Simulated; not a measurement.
Computed results, one entry a study.

```cif
data_cacr2ni2
_symmetry_space_group_name_H-M 'I4/mmm'
_symmetry_Int_Tables_number 139
_cell_length_a 3.9693
_cell_length_b 3.9693
_cell_length_c 10.3791
_cell_angle_alpha 90.000
_cell_angle_beta 90.000
_cell_angle_gamma 90.000
_cell_volume 163.53
loop_
_atom_site_label
_atom_site_type_symbol
_atom_site_symmetry_multiplicity
_atom_site_Wyckoff_symbol
_atom_site_fract_x
_atom_site_fract_y
_atom_site_fract_z
_atom_site_occupancy
Ni1 Ni 4 e 0.50000 0.50000 0.11617 1
Cr1 Cr 4 d 0.00000 0.50000 0.25000 1
Ca1 Ca 2 a 0.00000 0.00000 0.00000 1
_calc_subject 'A hypothetical structure for CaCr2Ni2'
_calc_method 'DFT, PBE, plane-wave PAW, files of the set soft_1, scalar-relativistic, ferromagnetic start, cell and ions relaxed at zero pressure; PAW set soft_1 (and 1 further level or step)'
_calc_program 'unnamed code'
_calc_settings_of_one_run 'cutoff 420 eV, 10×10×10 k-mesh, Fermi-Dirac occupations, smearing width 0.05 eV, collinear spin, PAW set soft 1, starting moments 1 1 3 3 0 μB'
_calc_cost '2 runs, 99 s in all on 4 threads of AMD EPYC 9R14 (Zen 4), shared host (the runs of this entry)'
_calc_notes 'In doubt: warnings of the run leave room for a lower electronic state, so energies may not be the lowest and differences between runs may mislead. The run is spin-polarised, with a total moment of 5.90 μB a cell (absolute 6.02). The program’s warnings: other magnetic order. Bands cross the Fermi level, so it is a metal or semimetal at this level. The program estimates, without running it, that another magnetic order lies lower than the one relaxed here.'
_calc_space_group_relaxed 'I4/mmm'
_calc_conventional_cell 'a = 3.969, b = 3.969, c = 10.379 Å; α = 90.0°, β = 90.0°, γ = 90.0°'
_calc_volume_per_atom '16.35 Å³ (guess 14.84)'
_calc_total_moment '5.90 μB in the cell of 5 atoms'
```

[Logs are printed without paths, hosts, clocks, repeated set-up lines and the standing remarks that a program may print on its own settings, such as how far it seeks lower states.]

[Hosts, paths, dates, database ids (printed as entryN), source tags and the programs' standing remarks are cut or masked in the printed files.]
